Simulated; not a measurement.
## How many bands does the GW gap of ZrS2 (1T monolayer) need?

Aim: see how the G0W0 gap of ZrS2 (1T monolayer) on LDA moves with empty bands and screening cutoff, and what each rung costs.

Method: G0W0 on LDA, plane waves, PAW.

## (1) The starting structure

The cell holds 3 atoms: 1 Zr and 2 S. Cell: a = 3.611 Å, b = 3.611 Å, c = 28.900 Å, α = 90.0°, β = 90.0°, γ = 120.0°. Vacuum lies along c.

The structure was relaxed with LDA. The runs that relaxed it are not among those shown. The default PAW set here is soft_2. Its files were made with PBE. The Coulomb interaction is cut off across the vacuum.

## (2) 140 empty bands, screening to 33 eV

G0W0 replaces the xc potential by the self-energy, built once from these orbitals. Only a window of levels is corrected, while the sums run over the empty bands that the input names.

The input, input.yaml:

```yaml
crystal:
  lattice:
    - [3.6110148621, 0.0, 0.0]
    - [-1.8055074311, 3.127230604, 0.0]
    - [0.0, 0.0, 28.9]
  atoms:
    - { symbol: Zr, position: [0.0, 0.0, 0.5] }
    - { symbol: S, position: [0.3333333333, 0.6666666667, 0.5497185751] }
    - { symbol: S, position: [0.6666666667, 0.3333333333, 0.4502814249] }
  periodic: [true, true, false]
kpoints:
  mp_grid: { grid: [6, 6, 1] }
hamiltonian:
  xc: lda
scf:
  occupations: { method: fixed }
gw:
  n_empty_bands: 140
  ecut_chi: 33.0
  qp_bands: [v2, c2]
  qp_kpoints: band_edges
  screening: { model: contour_deformation }
```

Run with:

```sh
$ dft run input.yaml --threads 3 --pin off --max-ram 92160MiB --backend cuda --events-out ev --progress --plain --runs-dir out --devices 1 --max-vram 13GiB
```

Numbers of over 12 decimals in the logs are rounded to 6 here.

Log:

```text
GPUs: using 1 of 1 available (devices: 1).
Engine: dft, x86_64-unknown-linux-gnu
Pseudopotentials: kind: paw
Pseudopotential: Zr, paw, valence charge 12, recommended cutoff 420 eV (normal), Zr.paw
Pseudopotential: S, paw, valence charge 6, recommended cutoff 420 eV (normal), S.paw
Functional definition: SPW92
  exchange = slater_x
  correlation = pw_c
device memory: the entry about to start is reckoned to put 2.0 GiB on a device that reports 58.4 GiB free (of which the cap on the GPU budget leaves the run 13.0 GiB)
GPU FFT provider: cuFFT
GPU libraries: cuBLAS 13.8.2, cuFFT 12.4.0, cuSOLVER 12.3.4
Crystal: 3 atoms, lattice volume = 326.353 Å³
Basis set: ecut = 420 eV, 6301 PW (Γ)
Bands: 16, of which v1, the nominal top of the filled ones, is band 12 counted from 1 (11 counted from 0)
Symmetry: 12 space group operations
Space group: P-3m1 (ITA 164), of the structure as read, at distance tolerance 6.9e-5 Å
k-points: 7 of 36
Non-local potential: Zr, projectors of the file, l = 0: 3, l = 1: 2, l = 2: 2, l = 3: 2
Non-local potential: S, projectors of the file, l = 0: 2, l = 1: 2, l = 2: 2
PAW form: soft (Blöchl's): semilocal exchange-correlation on the pseudo side does not see the compensation charge
PAW frozen core: Zr, regenerated for the run's functional, and the local potential with it (the file was generated under x = pbe(κ = 0.804, μ = 0.219515), c = pbe(β = 0.066725))
PAW frozen core: S, regenerated for the run's functional, and the local potential with it (the file was generated under x = pbe(κ = 0.804, μ = 0.219515), c = pbe(β = 0.066725))
PAW one-centre angular grid: Zr, 590 points (default); XC on 64 Gauss nodes
PAW one-centre angular grid: S, 110 points (default); XC on 64 Gauss nodes
Initial density: superposition of atomic densities (neutral atoms: chi_scale 0, normalization atom), corrected by the library's trained network
Initial wavefunctions: pseudopotential atomic-orbital guess
GPU buffer pool allocated for 125000 grid points (all kernels)
GPU transforms: local potential and band sums: pruned to the plane-wave sphere, on 25×25×200
Functional: x = slater, c = lda
SCF iter   1: F=—  HF=-5821.121701 eV  |F-HF|=—  |Δ(HF+E_count)|=         —  Δρ=2.90e-3  dr2=3.78e-2  ethr=1.77e-3  ⟨swp⟩=7.6  Hψ=727  notcnv=0  defer=14
preconditioner: auto → none  [insulator: Δε(μ)=0.898 eV  Ē_g=7.777 eV  n_scr=16 (ndim 8)  ℏωp=8.2 eV  f_vac=0.767  ε∞_Penn≈2.1]
SCF iter   2: F=—  HF=-5821.123230 eV  |F-HF|=—  |Δ(HF+E_count)|=   1.53e-3  Δρ=2.18e-3  dr2=4.20e-2  ethr=1.58e-4  ⟨swp⟩=4.4  Hψ=319  notcnv=0  defer=13
SCF iter   3: F=—  HF=-5821.115401 eV  |F-HF|=—  |Δ(HF+E_count)|=   7.83e-3  Δρ=9.21e-4  dr2=3.58e-3  ethr=1.58e-4  ⟨swp⟩=2.4  Hψ=174  notcnv=0  defer=13
SCF iter   4: F=—  HF=-5821.115037 eV  |F-HF|=—  |Δ(HF+E_count)|=   3.64e-4  Δρ=2.84e-4  dr2=2.21e-4  ethr=1.49e-5  ⟨swp⟩=3.4  Hψ=225  notcnv=0  defer=13
SCF iter   5: F=—  HF=-5821.115094 eV  |F-HF|=—  |Δ(HF+E_count)|=   5.70e-5  Δρ=4.65e-5  dr2=5.66e-6  ethr=9.22e-7  ⟨swp⟩=3.0  Hψ=203  notcnv=0  defer=13
SCF iter   6: F=—  HF=-5821.115101 eV  |F-HF|=—  |Δ(HF+E_count)|=   6.47e-6  Δρ=1.78e-5  dr2=9.88e-7  ethr=2.36e-8  ⟨swp⟩=3.0  Hψ=237  notcnv=0  defer=13
SCF iter   7: F=—  HF=-5821.115101 eV  |F-HF|=—  |Δ(HF+E_count)|=   3.03e-7  Δρ=6.23e-6  dr2=1.02e-7  ethr=4.12e-9  ⟨swp⟩=3.6  Hψ=264  notcnv=0  defer=13
SCF iter   8: F=-5821.115101 eV  HF=-5821.115101 eV  |F-HF|=7.53e-9  |Δ(HF+E_count)|=   9.64e-9  Δρ=1.59e-6  dr2=9.57e-9  ethr=4.17e-10  ⟨swp⟩=11.7  Hψ=598  notcnv=0
SCF 1 converged in 8 iterations: F = -5821.115101 eV  dr2 = 9.57e-9
  greatest PAW one-centre occupation: 0.997 electrons in one spin orbital (limit 2), on the Zr atom at site 0 (counted from 0), in its partial waves of l = 0
device memory: the entry about to start is reckoned to put 2.6 GiB on a device that reports 58.7 GiB free (of which the cap on the GPU budget leaves the run 13.0 GiB)
NSCF: frozen V_eff on 7 k-points
the band table was solved once the SCF had ended and its energy, with any forces and stress, was formed, with the checks that follow a solve (1032 applications of the Hamiltonian). They found nothing against the state; the energy, forces and stress were not computed again (output.eigenvalues in the input reference)
device memory: the entry about to start is reckoned to put 4.1 GiB on a device that reports 57.9 GiB free (of which the cap on the GPU budget leaves the run 13.0 GiB)
NSCF: frozen V_eff on 7 k-points
G₀W₀ screening: q 1/7
[... further progress lines ...]
SCF converged after 8 iterations
Free energy (F): -5821.115101 eV
Harris-Foulkes:  -5821.115101 eV  (|F-HF|=7.53e-9)
Internal energy: -5821.115101 eV  (E = F + TS)
E sigma→0 (E₀):  -5821.115101 eV
Fermi energy:    -6.502166 eV
--- Per-component energies (eV) ---
  E_band       = -487.953596
  E_kinetic    = 549.604399
  E_local      = -28193.020448  (includes V_loc(G=0)·N_el)
  E_nonlocal   = 140.914565
  E_hartree    = 13737.869769
  E_xc         = -354.138601
  E_vxc        = -367.506972  (∫ρ·V_xc dr)
  E_paw        = -3986.162752  (= ΣΔE_a)
  E_vpaw       = -93.685665  (= ΣTr[D̂ρ^β])
  E_aug_tail   = 0.000024  (compensation charges beyond the density's cutoff)
  E_ewald      = 12283.141148
  E_core_change = 0.676796  (= ΣΔE_core)
  E_smearing   = -0.000000  (= −TS)
  E_closure    = -0.000000  (closes the sum)
  Σ components = -5821.115101   (vs F -5821.115101, Δ=0.00e0)
--- Band table (eV; the first three rows and the last of 7) ---
  k-point 0: bands = [... 8 lower, -9.2770, -7.4844, -6.5022, -6.5022, -4.9458, -4.9458, -3.9812, -1.1380]
  k-point 1: bands = [... 8 lower, -9.1130, -8.0129, -7.1335, -7.0019, -4.9320, -4.1394, -3.5951, -1.9962]
  k-point 2: bands = [... 8 lower, -9.0468, -8.9850, -7.5148, -7.3627, -5.3421, -3.3539, -3.0351, -1.2394]
  k-point 6: bands = [... 8 lower, -9.7819, -8.4246, -8.4246, -8.1579, -4.1755, -3.3455, -3.3455, -1.0854]
--- G₀W₀: contour deformation, 7 samples at zero and on the imaginary axis and 2 off it, 36 q-points, 140 empty bands' worth ---
  eigenvalues of the whole cell's RPA ε∞ on this k-mesh (on a slab, of 1 + 4πα/V) = 1.1573, 3.8155, 3.8155; static W/v taken at q = 0 is 0.477365
  gw.qp_kpoints: band_edges: 6 of 7 stored k-points solved, in 1 pass; an edge of the gap read off the rows below is read off those points alone
    valence top: of the k-points left out ik 6 came nearest to being solved in a further pass, in band 12 (counted from 1, as in the quasiparticle table): it holds the edge there only if its correction is more favourable than any solved in that band by at least 1.656 eV; those differ by 0.157 eV
    conduction bottom: of the k-points left out ik 6 came nearest to being solved in a further pass, in band 13 (counted from 1, as in the quasiparticle table): it holds the edge there only if its correction is more favourable than any solved in that band by at least 1.348 eV; those differ by 0.171 eV
  `?` marks the rows in doubt; gw_qp.tsv's column doubts and the gw_qp event give each row's grounds
    ik  band        ε_KS         Σx   Σc(E_QP)       V_xc       Z   E_QP_lin       E_QP  E_QP is
     0    11     -6.5022   -18.1489     2.0790   -16.1531  0.7178    -6.4192    -6.4189  root
     0    12     -6.5022   -18.1489     2.0790   -16.1531  0.7178    -6.4192    -6.4189  root
     0    13     -4.9458   -10.5045    -4.4689   -16.2747  0.7177    -3.5208    -3.6445  root ?
     0    14     -4.9458   -10.5045    -4.4689   -16.2747  0.7177    -3.5208    -3.6445  root ?
     1    11     -7.1335   -17.6075     1.9259   -15.7752  0.7111    -7.0402    -7.0399  root
     1    12     -7.0019   -17.5295     2.4065   -15.0767  0.7053    -7.0483    -7.0482  root
     1    13     -4.9320   -10.3377    -4.1864   -15.7432  0.7174    -3.6100    -3.7130  root ?
     1    14     -4.1394   -11.0067    -4.5474   -16.8204  0.7024    -2.7460    -2.8731  root ?
     2    11     -7.5148   -17.9813     2.3410   -15.6451  0.7045    -7.5099    -7.5099  root
     2    12     -7.3627   -17.7383     2.5209   -15.1663  0.6971    -7.4138    -7.4137  root
     2    13     -5.3421   -10.0539    -3.8628   -15.0668  0.7207    -4.1129    -4.1921  root
     2    14     -3.3539   -10.9334    -5.3079   -17.5800  0.6877    -1.8626    -2.0153  root ?
     3    11     -7.7416   -17.6783     2.6845   -14.8879  0.6903    -7.8481    -7.8475  root
     3    12     -7.4615   -18.2695     2.5377   -15.6940  0.7058    -7.4994    -7.4993  root
     3    13     -5.5238   -10.2480    -3.6872   -15.0652  0.7210    -4.3196    -4.3937  root
     3    14     -3.0743   -11.1885    -5.7080   -18.3027  0.6834    -1.4870    -1.6682  root ?
     4    11     -8.1529   -17.5734     2.3039   -15.3170  0.6855    -8.1054    -8.1054  root
     4    12     -7.0348   -17.9699     2.4764   -15.4618  0.7035    -7.0665    -7.0665  root
     4    13     -4.5057   -10.1670    -4.5975   -16.0017  0.7055    -3.1564    -3.2684  root ?
     4    14     -4.2023   -10.5766    -4.0653   -15.8042  0.7068    -2.9440    -3.0401  root
     5    11     -8.4146   -17.9519     2.7271   -15.1923  0.6789    -8.4470    -8.4469  root
     5    12     -7.6898   -17.8886     2.6637   -15.1508  0.6924    -7.7642    -7.7639  root
     5    13     -4.7112   -10.4539    -4.0707   -15.6925  0.7117    -3.4478    -3.5433  root
     5    14     -3.4618   -10.5844    -4.9689   -16.8270  0.6910    -2.0606    -2.1880  root ?
```

Run time: 11 s. Hardware: 1 × NVIDIA H100 80GB HBM3 (shared by 6 runs) with 3 threads of AMD EPYC 7R13 (Zen 3), shared host; peak memory 1.2 GiB.

Numbers from this step:

* bands summed: 152
* plane waves in the screening matrix: 141
* q-points in the mesh: 36
* G0W0 gap on the mesh: 2.025 eV
* k of the valence top: 0, 0, 0
* k of the conduction bottom: 0, -0.5, 0
* starting gap on the mesh: 0.9784 eV
* Z at the valence top: 0.7178
* Z at the conduction bottom: 0.7210
* least direct G0W0 gap on the computed points: 2.774 eV

The gap on the mesh goes from 0.98 eV to 2.03 eV, a correction of +1.05 eV. Between the two edge states, bare exchange in place of the xc potential would open the gap by 6.81 eV, and correlation takes back 5.77 eV.

## (3) 397 empty bands, screening to 66 eV

Another rung: the empty bands reach about as high as the screening cutoff, so the two stay in balance.

input.yaml, as its differences from that of step 2:

```diff
@@ -17,4 +17,4 @@
 gw:
-  n_empty_bands: 140
-  ecut_chi: 33.0
+  n_empty_bands: 397
+  ecut_chi: 66.0
   qp_bands: [v2, c2]
```

Log:

```text
GPUs: using 1 of 1 available (devices: 1).
[...]
GPU FFT provider: cuFFT
GPU libraries: cuBLAS 13.8.2, cuFFT 12.4.0, cuSOLVER 12.3.4
Crystal: 3 atoms, lattice volume = 326.353 Å³
Basis set: ecut = 420 eV, 6301 PW (Γ)
Bands: 16, of which v1, the nominal top of the filled ones, is band 12 counted from 1 (11 counted from 0)
Symmetry: 12 space group operations
[...]
k-points: 7 of 36
[...]
GPU buffer pool allocated for 125000 grid points (all kernels)
[...]
SCF iter   1: F=—  HF=-5821.121701 eV  |F-HF|=—  |Δ(HF+E_count)|=         —  Δρ=2.90e-3  dr2=3.78e-2  ethr=1.77e-3  ⟨swp⟩=7.6  Hψ=727  notcnv=0  defer=14
[...]
SCF iter   8: F=-5821.115101 eV  HF=-5821.115101 eV  |F-HF|=7.53e-9  |Δ(HF+E_count)|=   9.64e-9  Δρ=1.59e-6  dr2=9.57e-9  ethr=4.17e-10  ⟨swp⟩=11.7  Hψ=598  notcnv=0
SCF 1 converged in 8 iterations: F = -5821.115101 eV  dr2 = 9.57e-9
[...]
NSCF: frozen V_eff on 7 k-points
[...]
G₀W₀ screening: q 1/7
[... further progress lines ...]
SCF converged after 8 iterations
Free energy (F): -5821.115101 eV
[...]
Internal energy: -5821.115101 eV  (E = F + TS)
E sigma→0 (E₀):  -5821.115101 eV
Fermi energy:    -6.502166 eV
[...]
--- Band table (eV; the first three rows and the last of 7) ---
  k-point 0: bands = [... 8 lower, -9.2770, -7.4844, -6.5022, -6.5022, -4.9458, -4.9458, -3.9812, -1.1380]
  k-point 1: bands = [... 8 lower, -9.1130, -8.0129, -7.1335, -7.0019, -4.9320, -4.1394, -3.5951, -1.9962]
  k-point 2: bands = [... 8 lower, -9.0468, -8.9850, -7.5148, -7.3627, -5.3421, -3.3539, -3.0351, -1.2394]
  k-point 6: bands = [... 8 lower, -9.7819, -8.4246, -8.4246, -8.1579, -4.1755, -3.3455, -3.3455, -1.0854]
[...]
0    11     -6.5022   -18.1489     1.7551   -16.1531  0.7077    -6.7451    -6.7428  root
     0    12     -6.5022   -18.1489     1.7551   -16.1531  0.7077    -6.7451    -6.7428  root
     0    13     -4.9458   -10.5045    -4.7594   -16.2747  0.7107    -3.8725    -3.9350  root
     0    14     -4.9458   -10.5045    -4.7594   -16.2747  0.7107    -3.8725    -3.9350  root
     1    11     -7.1335   -17.6075     1.6196   -15.7752  0.7021    -7.3481    -7.3462  root
     1    12     -7.0019   -17.5295     2.1312   -15.0767  0.6954    -7.3283    -7.3235  root
     1    13     -4.9320   -10.3377    -4.4720   -15.7432  0.7101    -3.9428    -3.9985  root
     1    14     -4.1394   -11.0067    -4.8537   -16.8204  0.6948    -3.1150    -3.1795  root
[...]
5    11     -8.4146   -17.9519     2.4710   -15.1923  0.6700    -8.7070    -8.7031  root
     5    12     -7.6898   -17.8886     2.4043   -15.1508  0.6828    -8.0295    -8.0232  root
     5    13     -4.7112   -10.4539    -4.3546   -15.6925  0.7041    -3.7766    -3.8272  root
     5    14     -3.4618   -10.5844    -5.2677   -16.8270  0.6826    -2.4269    -2.4870  root
```

It took 21 s on 1 × NVIDIA H100 80GB HBM3 (shared by 6 runs) with 3 threads; peak memory 1.7 GiB; 22 s of CPU time.

This step gave:

| Item | Value |
| --- | --- |
| bands summed | 409 |
| plane waves in the screening matrix | 417 |
| q-points in the mesh | 36 |
| G0W0 gap on the mesh | 2.079 eV |
| k of the valence top | 0, 0, 0 |
| k of the conduction bottom | 0, -0.5, 0 |
| starting gap on the mesh | 0.9784 eV |
| Z at the valence top | 0.7077 |
| Z at the conduction bottom | 0.7136 |
| least direct G0W0 gap on the computed points | 2.808 eV |

Against the run with 6×6×1 mesh, 140 empty bands, screening to 33 eV, the gap moves by +0.05 eV.

## (4) 854 empty bands, screening to 110 eV

input.yaml, as its differences from that of step 3:

```diff
@@ -16,5 +16,6 @@
   occupations: { method: fixed }
+  convergence: { dr2_threshold: 1.0e-10 }
 gw:
-  n_empty_bands: 397
-  ecut_chi: 66.0
+  n_empty_bands: 854
+  ecut_chi: 110.0
   qp_bands: [v2, c2]
```

Log:

```text
GPUs: using 1 of 1 available (devices: 1).
[...]
GPU FFT provider: cuFFT
GPU libraries: cuBLAS 13.8.2, cuFFT 12.4.0, cuSOLVER 12.3.4
Crystal: 3 atoms, lattice volume = 326.353 Å³
Basis set: ecut = 420 eV, 6301 PW (Γ)
Bands: 16, of which v1, the nominal top of the filled ones, is band 12 counted from 1 (11 counted from 0)
Symmetry: 12 space group operations
[...]
k-points: 7 of 36
[...]
1    14     -4.1395   -11.0068    -5.0178   -16.8204  0.6910    -3.3018    -3.3436  root
[...]
5    11     -8.4146   -17.9519     2.2921   -15.1923  0.6658    -8.8924    -8.8820  root
     5    12     -7.6898   -17.8886     2.2179   -15.1508  0.6784    -8.2262    -8.2097  root
     5    13     -4.7113   -10.4540    -4.5056   -15.6925  0.7008    -3.9469    -3.9783  root
     5    14     -3.4618   -10.5844    -5.4274   -16.8270  0.6782    -2.6106    -2.6467  root
[key lines of the parts left out:]
SCF converged after 9 iterations
Free energy (F): -5821.115101 eV
Fermi energy:    -6.502182 eV
```

Elapsed: 43 s, on 1 × NVIDIA H100 80GB HBM3 (shared by 6 runs) with 3 threads; peak memory 2.7 GiB.

This step gave:

| Item | Value |
| --- | --- |
| bands summed | 866 |
| plane waves in the screening matrix | 823 |
| G0W0 gap on the mesh | 2.172 eV |
| k of the valence top | 0, 0, 0 |
| k of the conduction bottom | 0, -0.5, 0 |
| starting gap on the mesh | 0.9784 eV |
| least direct G0W0 gap on the computed points | 2.894 eV |

Against the run with 6×6×1 mesh, 397 empty bands, screening to 66 eV, the gap moves by +0.09 eV.

## (5) 1570 empty bands, screening to 165 eV

input.yaml, as its differences from that of step 4:

```diff
@@ -16,6 +16,5 @@
   occupations: { method: fixed }
-  convergence: { dr2_threshold: 1.0e-10 }
 gw:
-  n_empty_bands: 854
-  ecut_chi: 110.0
+  n_empty_bands: 1570
+  ecut_chi: 165.0
   qp_bands: [v2, c2]
```

Log:

```text
GPUs: using 1 of 1 available (devices: 1).
[...]
GPU FFT provider: cuFFT
GPU libraries: cuBLAS 13.8.2, cuFFT 12.4.0, cuSOLVER 12.3.4
Crystal: 3 atoms, lattice volume = 326.353 Å³
Basis set: ecut = 420 eV, 6301 PW (Γ)
Bands: 16, of which v1, the nominal top of the filled ones, is band 12 counted from 1 (11 counted from 0)
Symmetry: 12 space group operations
[...]
k-points: 7 of 36
[...]
1    14     -4.1394   -11.0067    -5.1207   -16.8204  0.6893    -3.4158    -3.4465  root
[...]
5    11     -8.4146   -17.9519     2.1810   -15.1923  0.6645    -9.0098    -8.9931  root
     5    12     -7.6898   -17.8886     2.1023   -15.1508  0.6772    -8.3512    -8.3253  root
     5    13     -4.7112   -10.4539    -4.6019   -15.6925  0.6995    -4.0521    -4.0746  root
     5    14     -3.4618   -10.5844    -5.5297   -16.8270  0.6766    -2.7223    -2.7489  root
[key lines of the parts left out:]
SCF converged after 8 iterations
Free energy (F): -5821.115101 eV
Fermi energy:    -6.502166 eV
```

Elapsed: 1.8 min, on 1 × NVIDIA H100 80GB HBM3 (shared by 6 runs) with 3 threads; peak memory 5.4 GiB; 3.1 min of CPU time.

This step gave:

```
bands summed                                 : 1582
plane waves in the screening matrix          : 1561
G0W0 gap on the mesh                         : 2.226 eV
k of the valence top                         : 0, 0, 0
k of the conduction bottom                   : 0, -0.5, 0
starting gap on the mesh                     : 0.9784 eV
least direct G0W0 gap on the computed points : 2.949 eV
```

Against the run with 6×6×1 mesh, 854 empty bands, screening to 110 eV, the gap moves by +0.05 eV.

(Part 1 of 2 ends here.)

[Paths, hosts, dates, memory and timing lines, banners, echoed tables and standing remarks are left out of the program output.]

[Logs are printed without paths, hosts, clocks, repeated set-up lines and the standing remarks that a program may print on its own settings, such as how far it seeks lower states.]

[Runs of the session that timed out or met a known fault of the program may be left out.]

[Cells called generated may have been cut or substituted from an entry of the Crystallography Open Database or the Materials Project.]

[Hosts, paths, dates, database ids (printed as entryN), source tags and the programs' standing remarks are cut or masked in the printed files.]
